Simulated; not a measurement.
# Sensitivity of the G0W0 gap of ZnIF (1T monolayer (Janus))

A base run on ZnIF (1T monolayer (Janus)), then changed inputs.

Main program and level: unnamed code; G0W0 on PBE, plane waves, PAW.

In doubt: GW ran without a cut-off Coulomb interaction for the vacuum (step 4), so the values of those runs are not to be relied on.

## Step 1: The starting structure

The cell holds 3 atoms: 1 Zn, 1 F and 1 I. Cell: a = 3.754 Å, b = 3.754 Å, c = 28.200 Å, α = 90.0°, β = 90.0°, γ = 120.0°. Vacuum lies along c.

The structure was relaxed with PBE. The runs that relaxed it are not among those shown. Spin-orbit coupling is left out unless a step names it. The default PAW set here is soft_2. Its files were made with PBE. The Coulomb interaction is cut off across the vacuum.

## Step 2: The base run: 3×3×1 mesh, 212 empty bands, screening to 42 eV

G0W0 replaces the xc potential by the self-energy, built once from these orbitals. Only a window of levels is corrected, while the sums run over the empty bands that the input names.

Contents of input.yaml:

```yaml
crystal:
  lattice:
    - [3.7535973276, 0.0, 0.0]
    - [-1.8767986638, 3.2507106413, 0.0]
    - [0.0, 0.0, 28.2]
  atoms:
    - { symbol: Zn, position: [0.0, 0.0, 0.5154609544] }
    - { symbol: F, position: [0.3333333333, 0.6666666667, 0.5444144043] }
    - { symbol: I, position: [0.6666666667, 0.3333333333, 0.4555855957] }
  periodic: [true, true, false]
kpoints:
  mp_grid: { grid: [3, 3, 1] }
hamiltonian:
  xc: pbe
scf:
  occupations: { method: fixed }
gw:
  n_empty_bands: 212
  ecut_chi: 42.0
  qp_bands: [v2, c2]
  qp_kpoints: band_edges
  screening: { model: contour_deformation }
```

Launch:

```bash
$ dft run input.yaml --threads 4 --pin off --max-ram 13824MiB --backend cpu --events-out ev --progress --plain --runs-dir out
```

Numbers of over 12 decimals in the logs are rounded to 6 here.

Output:

```text
Engine: dft, aarch64-unknown-linux-gnu
Pseudopotentials: kind: paw
Pseudopotential: Zn, paw, valence charge 12, recommended cutoff 420 eV (normal), Zn.paw
Pseudopotential: F, paw, valence charge 7, recommended cutoff 420 eV (normal), F.paw
Pseudopotential: I, paw, valence charge 17, recommended cutoff 420 eV (normal), I.paw
Functional definition: PBE
  parameter kappa = 0.804
  parameter beta = 0.066725
  exchange = pbe_x(kappa = kappa, mu = beta*pi^2/3)
  correlation = pbe_c(beta = beta)
Crystal: 3 atoms, lattice volume = 344.092 Å³
Basis set: ecut = 420 eV, 6779 PW (Γ)
Bands: 22, of which v1, the nominal top of the filled ones, is band 18 counted from 1 (17 counted from 0)
Symmetry: 6 space group operations
Space group: P3m1 (ITA 156), of the structure as read, at distance tolerance 7.0e-5 Å
k-points: 3 of 9 (time reversal used)
Non-local potential: Zn, projectors of the file, l = 0: 2, l = 1: 2, l = 2: 3, l = 3: 1
Non-local potential: F, projectors of the file, l = 0: 2, l = 1: 2, l = 2: 1
Non-local potential: I, projectors of the file, l = 0: 2, l = 1: 2, l = 2: 2, l = 3: 2
PAW form: soft (Blöchl's): semilocal exchange-correlation on the pseudo side does not see the compensation charge
PAW one-centre angular grid: Zn, 590 points (default); XC on 64 Gauss nodes
PAW one-centre angular grid: F, 110 points (default); XC on 64 Gauss nodes
PAW one-centre angular grid: I, 590 points (default); XC on 64 Gauss nodes
Initial density: superposition of atomic densities (neutral atoms: chi_scale 0, normalization atom), corrected by the library's trained network
Initial wavefunctions: pseudopotential atomic-orbital guess
Functional: x = pbe(κ = 0.804, μ = 0.219515), c = pbe(β = 0.066725)
SCF iter   1: F=—  HF=-11640.621836 eV  |F-HF|=—  |Δ(HF+E_count)|=         —  Δρ=1.99e-3  dr2=2.20e-2  ethr=1.77e-3  ⟨swp⟩=8.3  Hψ=333  notcnv=0  defer=6
preconditioner: auto → none  [insulator: Δε(μ)=1.389 eV  Ē_g=10.352 eV  n_scr=16 (ndim 8)  ℏωp=9.8 eV  f_vac=0.791  ε∞_Penn≈1.9]
SCF iter   2: F=—  HF=-11640.617274 eV  |F-HF|=—  |Δ(HF+E_count)|=   4.56e-3  Δρ=9.21e-4  dr2=7.28e-3  ethr=6.12e-5  ⟨swp⟩=5.3  Hψ=224  notcnv=0  defer=6
SCF iter   3: F=—  HF=-11640.618784 eV  |F-HF|=—  |Δ(HF+E_count)|=   1.51e-3  Δρ=9.48e-4  dr2=1.34e-2  ethr=2.02e-5  ⟨swp⟩=5.7  Hψ=156  notcnv=0  defer=6
SCF iter   4: F=—  HF=-11640.616802 eV  |F-HF|=—  |Δ(HF+E_count)|=   1.98e-3  Δρ=2.47e-4  dr2=1.87e-4  ethr=2.02e-5  ⟨swp⟩=4.3  Hψ=128  notcnv=0  defer=6
SCF iter   5: F=—  HF=-11640.617079 eV  |F-HF|=—  |Δ(HF+E_count)|=   2.77e-4  Δρ=7.02e-5  dr2=1.25e-5  ethr=5.20e-7  ⟨swp⟩=4.7  Hψ=177  notcnv=0  defer=6
SCF iter   6: F=—  HF=-11640.617109 eV  |F-HF|=—  |Δ(HF+E_count)|=   2.95e-5  Δρ=2.48e-5  dr2=1.55e-6  ethr=3.46e-8  ⟨swp⟩=3.0  Hψ=112  notcnv=0  defer=6
SCF iter   7: F=-11640.617111 eV  HF=-11640.617111 eV  |F-HF|=2.50e-8  |Δ(HF+E_count)|=   2.16e-6  Δρ=6.34e-6  dr2=8.55e-8  ethr=2.78e-10  ⟨swp⟩=17.0  Hψ=490  notcnv=0
SCF 1 converged in 7 iterations: F = -11640.617111 eV  dr2 = 8.55e-8
[...]
NSCF: frozen V_eff on 3 k-points
G₀W₀ screening: q 1/3
[... further progress lines ...]
NSCF: frozen V_eff on 1 k-points
SCF converged after 7 iterations
Free energy (F): -11640.617111 eV
Harris-Foulkes:  -11640.617111 eV  (|F-HF|=2.50e-8)
Internal energy: -11640.617111 eV  (E = F + TS)
E sigma→0 (E₀):  -11640.617111 eV
Fermi energy:    -5.402267 eV
--- Per-component energies (eV) ---
  E_band       = -814.493886
  E_kinetic    = 524.788218
  E_local      = -59297.871923  (includes V_loc(G=0)·N_el)
  E_nonlocal   = 602.701707
  E_hartree    = 29262.756398
  E_xc         = -342.781613
  E_vxc        = -279.885288  (∫ρ·V_xc dr)
  E_paw        = -6850.450515  (= ΣΔE_a)
  E_vpaw       = -889.761713  (= ΣTr[D̂ρ^β])
  E_aug_tail   = 0.001733  (compensation charges beyond the density's cutoff)
  E_ewald      = 24460.238883
  E_smearing   = -0.000000  (= −TS)
  E_closure    = -0.000000  (closes the sum)
  Σ components = -11640.617111   (vs F -11640.617111, Δ=0.00e0)
--- Band table (eV) ---
  k-point 0: bands = [... 14 lower, -9.0224, -8.2212, -5.4023, -5.4023, -4.0321, -0.8171 (-0.8185°), -0.2890, 0.2647]
  k-point 1: bands = [... 14 lower, -9.3764, -8.4357, -7.5234, -6.1721, -3.1408, -0.8519, 0.3846, 1.2598]
  k-point 2: bands = [... 14 lower, -9.4493, -8.9428, -7.9486, -6.9194, -2.8171, 0.1208, 1.1920, 1.5800]
  ° read free of the cell's end (the report's vacuum.weakly_bound_levels)
--- G₀W₀: contour deformation, 6 samples at zero and on the imaginary axis and 1 off it, 9 q-points, 212 empty bands' worth ---
  eigenvalues of the whole cell's RPA ε∞ on this k-mesh (on a slab, of 1 + 4πα/V) = 1.1304, 2.4716, 2.4716; static W/v taken at q = 0 is 0.578866
  gw.qp_kpoints: band_edges: 2 of 3 stored k-points solved, in 1 pass; an edge of the gap read off the rows below is read off those points alone
    valence top: of the k-points left out ik 2 came nearest to being solved in a further pass, in band 18 (counted from 1, as in the quasiparticle table): it holds the edge there only if its correction is more favourable than any solved in that band by at least 1.517 eV; those differ by 0.104 eV
    conduction bottom: of the k-points left out ik 2 came nearest to being solved in a further pass, in band 19 (counted from 1, as in the quasiparticle table): it holds the edge there only if its correction is more favourable than any solved in that band by at least 1.215 eV; those differ by 0.193 eV
  `?` marks the rows in doubt; gw_qp.tsv's column doubts and the gw_qp event give each row's grounds
    ik  band        ε_KS         Σx   Σc(E_QP)       V_xc       Z   E_QP_lin       E_QP  E_QP is
     0    17     -5.4023   -19.5230     2.3341   -16.6483  0.7236    -5.9674    -5.9429  root
     0    18     -5.4023   -19.5230     2.3341   -16.6483  0.7236    -5.9674    -5.9429  root
     0    19     -4.0321    -7.3169    -3.2615   -11.3626  0.7544    -3.1871    -3.2479  root
     0    20     -0.8171    -2.7261    -2.0427    -5.1404  0.8191    -0.4382    -0.4456  root
     1    17     -7.5234   -21.1875     3.2531   -17.1324  0.6857    -8.3716    -8.3254  root
     1    18     -6.1721   -19.9936     2.6229   -16.7262  0.7131    -6.8562    -6.8166  root
     1    19     -3.1408   -10.2148    -3.4522   -14.6441  0.7333    -2.0355    -2.1638  root ?
     1    20     -0.8519    -5.4252    -3.3634    -9.4337  0.7525    -0.1716    -0.2068  root
```

The job ended after 17 s (4 threads of Arm Neoverse V1, shared host; peak memory 1.5 GiB; 60 s of CPU time).

Reading the cycles: dr2 is the Hartree energy of the density residual (eV), the measure of convergence; HF is the Harris–Foulkes estimate of the energy, which meets the free energy F at convergence.

This step gave:

- bands summed: 230
- plane waves in the screening matrix: 179
- q-points in the mesh: 9
- G0W0 gap on the mesh: 2.695 eV
- k of the valence top: 0, 0, 0
- k of the conduction bottom: 0, 0, 0
- starting gap on the mesh: 1.370 eV
- Z at the valence top: 0.7236
- Z at the conduction bottom: 0.7544
- least direct G0W0 gap on the computed points: 2.695 eV

The gap on the mesh goes from 1.37 eV to 2.70 eV, a correction of +1.32 eV. Between the two edge states, bare exchange in place of the xc potential would open the gap by 6.92 eV, and correlation takes back 5.60 eV.

## Step 3: Variant: taller cell

The cell differs from the one that the last finished run ended in (c 28.200 → 40.200 Å).

Contents of input.yaml:

```yaml
crystal:
  lattice:
    - [3.7535973276, 0.0, 0.0]
    - [-1.8767986638, 3.2507106413, 0.0]
    - [0.0, 0.0, 40.2]
  atoms:
    - { symbol: Zn, position: [0.0, 0.0, 0.5108457441] }
    - { symbol: F, position: [0.3333333333, 0.6666666667, 0.5311563731] }
    - { symbol: I, position: [0.6666666667, 0.3333333333, 0.4688436269] }
  periodic: [true, true, false]
kpoints:
  mp_grid: { grid: [3, 3, 1] }
hamiltonian:
  xc: pbe
scf:
  occupations: { method: fixed }
gw:
  n_empty_bands: 303
  ecut_chi: 42.0
  qp_bands: [v2, c2]
  qp_kpoints: band_edges
  screening: { model: contour_deformation }
```

Output:

```text
[...]
Crystal: 3 atoms, lattice volume = 490.515 Å³
Basis set: ecut = 420 eV, 9675 PW (Γ)
Bands: 22, of which v1, the nominal top of the filled ones, is band 18 counted from 1 (17 counted from 0)
[... 1 set-up line left out ...]
[...]
k-points: 3 of 9 (time reversal used)
[...]
SCF iter   1: F=—  HF=-11640.621324 eV  |F-HF|=—  |Δ(HF+E_count)|=         —  Δρ=1.66e-3  dr2=2.21e-2  ethr=1.77e-3  ⟨swp⟩=8.7  Hψ=366  notcnv=0  defer=6
[...]
SCF iter   8: F=-11640.617249 eV  HF=-11640.617249 eV  |F-HF|=9.74e-9  |Δ(HF+E_count)|=   1.31e-8  Δρ=3.40e-6  dr2=3.84e-8  ethr=2.78e-10  ⟨swp⟩=18.3  Hψ=434  notcnv=0
SCF 1 converged in 8 iterations: F = -11640.617249 eV  dr2 = 3.84e-8
[...]
NSCF: frozen V_eff on 3 k-points
G₀W₀ screening: q 1/3
[... further progress lines ...]
[...]
SCF converged after 8 iterations
Free energy (F): -11640.617249 eV
[...]
Internal energy: -11640.617249 eV  (E = F + TS)
E sigma→0 (E₀):  -11640.617249 eV
Fermi energy:    -5.402415 eV
[...]
--- Band table (eV) ---
  k-point 0: bands = [... 14 lower, -9.0229, -8.2217, -5.4024, -5.4024, -4.0323, -0.8199 (-0.8199°), -0.3258, -0.0949]
  k-point 1: bands = [... 14 lower, -9.3769, -8.4361, -7.5236, -6.1723, -3.1410, -0.8521, 0.3843, 1.2276]
  k-point 2: bands = [... 14 lower, -9.4498, -8.9431, -7.9490, -6.9196, -2.8174, 0.1206, 1.1918, 1.5797]
  ° read free of the cell's end (the report's vacuum.weakly_bound_levels)
[...]
0    17     -5.4024   -19.5230     2.3297   -16.6483  0.7235    -5.9724    -5.9475  root
     0    18     -5.4024   -19.5230     2.3297   -16.6483  0.7235    -5.9724    -5.9475  root
     0    19     -4.0323    -7.3168    -3.2640   -11.3625  0.7543    -3.1904    -3.2507  root
     0    20     -0.8199    -2.6778    -2.0153    -5.0577  0.8208    -0.4482    -0.4552  root
     1    17     -7.5236   -21.1863     3.2532   -17.1316  0.6854    -8.3711    -8.3251  root
     1    18     -6.1723   -19.9935     2.6195   -16.7262  0.7130    -6.8604    -6.8202  root
     1    19     -3.1410   -10.2147    -3.4544   -14.6439  0.7332    -2.0389    -2.1662  root ?
     1    20     -0.8521    -5.4252    -3.3657    -9.4336  0.7525    -0.1744    -0.2093  root
```

Wall time 45 s (4 threads); peak memory 2.6 GiB; 2.7 min of CPU time.

The G0W0 gap on the mesh is 2.697 eV.

Against the base:

```csv
setting,base,variant
empty bands,212,303
cell height (Å),28.2,40.2
```

```csv
quantity,variant,base
starting gap on the mesh,1.370,1.370
G0W0 gap on the mesh,2.697,2.695
least direct G0W0 gap on the computed points,2.697,2.695
Z at the valence top,0.723,0.724
Z at the conduction bottom,0.754,0.754
```

## Step 4: Variant: repeated sheets, Coulomb interaction not cut

The cell differs from the one that the last finished run ended in (c 40.200 → 18.500 Å).

Contents of input.yaml:

```yaml
crystal:
  lattice:
    - [3.7535973276, 0.0, 0.0]
    - [-1.8767986638, 3.2507106413, 0.0]
    - [0.0, 0.0, 18.5]
  atoms:
    - { symbol: Zn, position: [0.0, 0.0, 0.5235675088] }
    - { symbol: F, position: [0.3333333333, 0.6666666667, 0.5677019568] }
    - { symbol: I, position: [0.6666666667, 0.3333333333, 0.4322980432] }
  periodic: [true, true, true]
kpoints:
  mp_grid: { grid: [3, 3, 1] }
hamiltonian:
  xc: pbe
scf:
  occupations: { method: fixed }
gw:
  n_empty_bands: 139
  ecut_chi: 42.0
  qp_bands: [v2, c2]
  qp_kpoints: band_edges
  screening: { model: contour_deformation }
```

Output:

```text
[...]
Crystal: 3 atoms, lattice volume = 225.734 Å³
Basis set: ecut = 420 eV, 4417 PW (Γ)
Bands: 22, of which v1, the nominal top of the filled ones, is band 18 counted from 1 (17 counted from 0)
[... 1 set-up line left out ...]
[...]
k-points: 3 of 9 (time reversal used)
[...]
SCF iter   1: F=—  HF=-11640.619965 eV  |F-HF|=—  |Δ(HF+E_count)|=         —  Δρ=2.48e-3  dr2=1.83e-2  ethr=1.77e-3  ⟨swp⟩=6.0  Hψ=300  notcnv=0  defer=6
[...]
SCF iter   8: F=-11640.617761 eV  HF=-11640.617761 eV  |F-HF|=3.99e-8  |Δ(HF+E_count)|=   1.27e-8  Δρ=3.63e-6  dr2=2.07e-8  ethr=2.78e-10  ⟨swp⟩=10.0  Hψ=397  notcnv=0
SCF 1 converged in 8 iterations: F = -11640.617761 eV  dr2 = 2.07e-8
[...]
G₀W₀ screening: q 1/3
[... further progress lines ...]
[...]
SCF converged after 8 iterations
Free energy (F): -11640.617761 eV
[...]
Internal energy: -11640.617761 eV  (E = F + TS)
E sigma→0 (E₀):  -11640.617761 eV
Fermi energy:    -1.938554 eV
[...]
--- Band table (eV) ---
  k-point 0: bands = [... 14 lower, -5.5740, -4.7692, -1.9386, -1.9386, -0.5790, 2.6902, 3.1840, 3.5964]
  k-point 1: bands = [... 14 lower, -5.9277, -4.9806, -4.0621, -2.7090, 0.3140, 2.6060, 3.8779, 4.7765]
  k-point 2: bands = [... 14 lower, -5.9975, -5.4854, -4.4908, -3.4565, 0.6397, 3.5851, 4.6451, 5.0392]
[...]
0    17     -1.9386   -19.5567     2.4221   -16.6470  0.7208    -2.4451    -2.4261  root
     0    18     -1.9386   -19.5567     2.4221   -16.6470  0.7208    -2.4451    -2.4261  root
     0    19     -0.5790    -7.2276    -3.3365   -11.3600  0.7509     0.2811     0.2169  root
     0    20      2.6902    -3.3080    -2.3461    -6.0450  0.8012     3.0899     3.0811  root
     1    17     -4.0621   -21.2247     3.3449   -17.1024  0.6845    -4.8821    -4.8396  root
     1    18     -2.7090   -20.0275     2.7107   -16.7204  0.7103    -3.3387    -3.3053  root
     1    19      0.3140   -10.1604    -2.9818   -14.6364  0.7303     1.4111     1.8082  root ?
     1    20      2.6060    -5.4042    -3.4220    -9.4590  0.7490     3.2723     3.2388  root
```

It took 8.2 s on 4 threads; peak memory 0.83 GiB; 26 s of CPU time.

Against the base:

```csv
setting,base,variant
empty bands,212,139
cell height (Å),28.2,18.5
Coulomb cut-off,across the vacuum,none
```

```csv
quantity,variant,base
starting gap on the mesh,1.360,1.370
G0W0 gap on the mesh,2.643,2.695
least direct G0W0 gap on the computed points,2.643,2.695
Z at the valence top,0.721,0.724
Z at the conduction bottom,0.751,0.754
```

## Step 5: What came out

| Quantity | Value |
| --- | --- |
| base | 2.70 eV, 17 s |
| taller cell | 2.70 eV, 45 s |
| repeated sheets, Coulomb interaction not cut | 2.64 eV, 8.2 s |

**Reading.** Taller cell: the gap moves by +0.002 eV and the time by a factor of 2.7. The variant differs from the base in empty bands and cell height together, so the change can't be laid to one of them. Repeated sheets, Coulomb interaction not cut: the gap moves by −0.05 eV and the time by a factor of 0.49; such settings are too crude to quote. The variant differs from the base in empty bands, cell height and Coulomb cut-off together, so the change can't be laid to one of them. All runs here use a coarse mesh and modest cutoffs; they test settings and are not final values. Mesh or cutoff lie under what a gap needs, so these runs test behaviour and cost; their gaps are not to be quoted. The mesh in the plane is coarse for a sheet; gap and any exciton binding can still move on denser ones. A d shell, filled or nearly so, lies near the gap. One-shot GW converges very slowly in bands there, not always from below, and on a semilocal start the gap tends to come out low; starts rich in exact exchange can overshoot instead. The many-body steps are scalar-relativistic: spin-orbit coupling is not in them.

[Paths, hosts, dates, memory and timing lines, banners, echoed tables and standing remarks are left out of the program output.]

[Logs are printed without paths, hosts, clocks, repeated set-up lines and the standing remarks that a program may print on its own settings, such as how far it seeks lower states.]

[Runs of the session that timed out or met a known fault of the program may be left out.]

[Cells called generated may have been cut or substituted from an entry of the Crystallography Open Database or the Materials Project.]

[Hosts, paths, dates, database ids (printed as entryN), source tags and the programs' standing remarks are cut or masked in the printed files.]
